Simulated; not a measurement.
# 1T-SnF2 monolayer in a perpendicular field, part 2 of 2

Aim: how the 1T-SnF2 monolayer screens a field along its normal, and what the field does to its bands. A positive field points along +c.

Plane-wave DFT, RPBE-D3(BJ), built-in PAW (the session's first sound run).

So far, gap on the k-mesh (eV): step 2 (relaxing the slab) 2.41; step 5 (single point, field -0.03 V/Å) 2.41; step 6 (atoms held, field 0.15 V/Å) 2.41; step 7 (atoms held, field 0.25 V/Å) 2.40; step 8 (atoms held, field -0.25 V/Å) 2.40.

## (10) With spin-orbit coupling, k-mesh 12×12×1 (continued)

Electronic bands along the path, in eV, zero at the Fermi level of the run, which the smearing sets inside the gap:

```
  point  band 25  band 26  band 27  band 28  band 29  band 30  band 31  band 32
      Γ    -4.38    -4.38    -3.18    -3.18     1.13     1.13     4.70     4.70
halfway    -4.37    -4.37    -3.10    -3.10     1.20     1.20     4.71     4.71
    end    -4.35    -4.35    -2.90    -2.90     1.40     1.40     4.55     4.55
```

The gap is 2.33 eV, with the valence edge 6.32 eV and the conduction edge 3.99 eV under the upper vacuum level.

## (11) With spin-orbit coupling, k-mesh 12×12×1, field -0.2 V/Å

The same in a field along the normal.

File input.yaml:

```yaml
crystal:
  lattice:
    - [3.7577731082, 0.0, 0.0]
    - [-1.8788865541, 3.2543269734, 0.0]
    - [0.0, 0.0, 20.1818482313]
  atoms:
    - { symbol: F, position: [0.6666666667, 0.3333333333, 0.445945282] }
    - { symbol: Sn, position: [0.0, 0.0, 0.5] }
    - { symbol: F, position: [0.3333333333, 0.6666666667, 0.554054718] }
kpoints:
  mp_grid: { grid: [12, 12, 1] }
  band_path: { path: [[0, 0, 0], [0.12, 0, 0]], npoints: 24 }
hamiltonian:
  xc: pbe
  pseudopotentials: { kind: paw_fr }
magnetization:
  noncollinear: true
  spin_orbit: true
scf:
  occupations: { method: fermi_dirac, width: 0.05 }
  convergence: { dr2_threshold: 1.0e-09 }
efield:
  axis: 3
  dipole_correction: true
  ramp_position: 0.97
  ramp_width: 0.06
  amplitude: -0.2
output:
  write_potential: true
  write_density: true
  volumetric_format: npy
```

The run is started by

```sh
$ dft run input.yaml --threads 2 --pin off --max-ram 3072MiB --backend cpu --events-out ev --progress --plain --runs-dir out
```

It took 1.9 min on 2 threads of Arm Neoverse N1, shared host; peak memory 0.93 GiB; 2.5 min of CPU time.

Numbers from this step:

```
gap on the k-mesh                  : 2.325 eV
dipole along the normal            : -0.03797 e·Å
gap along the path                 : 4.025 eV
smallest direct gap along the path : 4.293 eV
gap, the smaller of path and mesh  : 2.325 eV
```

The dipole is -0.0380 e·Å, and the gap 2.325 eV.

## (12) A changed input

This step: plane-wave DFT, RPBE-D3(BJ), built-in PAW, but for the change named below.

A run with a changed input: it repeats the earlier run at 0.03 V/Å with hamiltonian.dispersion from d3bj to d4 and scf.mixing.preconditioner to local_kerker.

input.yaml, the sections that differ from step 11:

```yaml
kpoints:
  mp_grid: { grid: [18, 18, 1] }
  band_path:
    path: [[0, 0, 0], [0.5, 0, 0], [0.33333333, 0.33333333, 0], [0, 0, 0]]
    npoints: 16
hamiltonian:
  xc: rpbe
  dispersion: d4
scf:
  occupations: { method: fermi_dirac, width: 0.05 }
  convergence: { dr2_threshold: 1.0e-10 }
  mixing: { preconditioner: local_kerker }
efield:
  axis: 3
  dipole_correction: true
  ramp_position: 0.97
  ramp_width: 0.06
  amplitude: 0.03
# crystal, output: as in step 11
# magnetization: removed
```

Wall time 50 s (2 threads); peak memory 0.49 GiB.

This step gave:

- gap on the k-mesh: 2.409 eV
- dipole along the normal: 0.005711 e·Å
- gap along the path: 2.409 eV
- smallest direct gap along the path: 3.705 eV
- gap, the smaller of path and mesh: 2.409 eV

The electronic bands at the labelled points (eV, zero at the Fermi level of the run, which the smearing sets inside the gap):

```
  point  band 11  band 12  band 13  band 14  band 15  band 16  band 17  band 18
      Γ    -4.89    -4.89    -4.45    -3.22     1.17     4.40     4.83     5.12
halfway    -4.86    -4.69    -4.39    -2.30     2.11     3.67     5.32     5.62
      M    -4.81    -4.65    -4.43    -1.51     2.19     3.75     5.71     6.94
halfway    -5.08    -4.54    -4.41    -1.38     2.65     3.76     4.86     7.28
      K    -5.31    -4.45    -4.44    -1.24     3.69     3.69     3.71     8.10
halfway    -4.91    -4.68    -4.39    -2.08     2.42     3.46     5.36     5.59
      Γ    -4.89    -4.89    -4.45    -3.22     1.17     4.40     4.83     5.12
```

```csv
quantity,this run,earlier run,difference
dipole along the normal (e·Å),0.005711,0.005710,7.5e-7
gap along the path (eV),2.409,2.409,0
smallest direct gap along the path (eV),3.705,3.705,3.0e-6
gap on the k-mesh (eV),2.409,2.409,-2.8e-7
```

Nothing in the table moves by 0.01 in its unit (for the dipole 0.5 % and 5e-5 e·Å). The run took 13 SCF cycles against 11.

On this path the gap is indirect, 2.41 eV, with the valence top at K and the conduction bottom at Γ. The least direct gap is 3.70 eV.

## (13) The same run with other settings

This step: plane-wave DFT, RPBE-D3(BJ), built-in PAW.

Another changed input: it repeats the earlier run at 0.03 V/Å with efield.dipole_correction from true to false.

input.yaml: that of step 12 with these lines changed.

```diff
@@ -16,3 +16,3 @@
   xc: rpbe
-  dispersion: d4
+  dispersion: d3bj
 scf:
@@ -20,6 +20,5 @@
   convergence: { dr2_threshold: 1.0e-10 }
-  mixing: { preconditioner: local_kerker }
 efield:
   axis: 3
-  dipole_correction: true
+  dipole_correction: false
   ramp_position: 0.97
```

The job ended after 40 s (2 threads; peak memory 0.5 GiB).

```csv
quantity,this run,earlier run,difference
dipole along the normal (e·Å),0.006637,0.005710,9.3e-4
gap along the path (eV),2.409,2.409,-2.0e-5
smallest direct gap along the path (eV),3.705,3.705,-1.0e-6
gap on the k-mesh (eV),2.409,2.409,-2.0e-5
```

With the dipole correction off, the periodic images add a field of their own to the typed one.

What moves beyond 0.01 in its unit (for the dipole 0.5 % and 5e-5 e·Å): dipole along the normal (+0.000927 e·Å).

These numbers are not those of the isolated slab.

## (14) Summary of results

| Property | Result |
| --- | --- |
| gap without field | 2.41 eV |
| ionisation energy, upper face | 6.15 eV |
| electron affinity, upper face | 3.74 eV |
| equivalent conductor thickness, atoms held | 2.82 Å |

In words: The induced dipole equals that of a perfect conductor 2.82 Å thick, while the outer atoms lie 2.18 Å apart; an out-of-plane ε follows only once a thickness t is chosen, by 1 − 1/ε = 2.82 Å / t. The gap stays within 0.01 eV of 2.41 eV over the fields run, up to 0.25 V/Å in size. Semilocal functionals give gaps that are too small, and excitons are not included. The field series itself is without spin-orbit coupling. RPBE with D3(BJ) overbinds, and the relaxed cell is some per cent too small. With this functional, D3(BJ) tends to leave the relaxed cell short of measured lattice constants, by some per cent.

[Logs are printed without paths, hosts, clocks, repeated set-up lines and the standing remarks that a program may print on its own settings, such as how far it seeks lower states.]

[Hosts, paths, dates, database ids (printed as entryN), source tags and the programs' standing remarks are cut or masked in the printed files.]

[Maps of the electrostatic potential energy from the program leave out the sawtooth potential of an applied field or a dipole correction, so their vacuum need not be flat; planar profiles and work functions include it.]
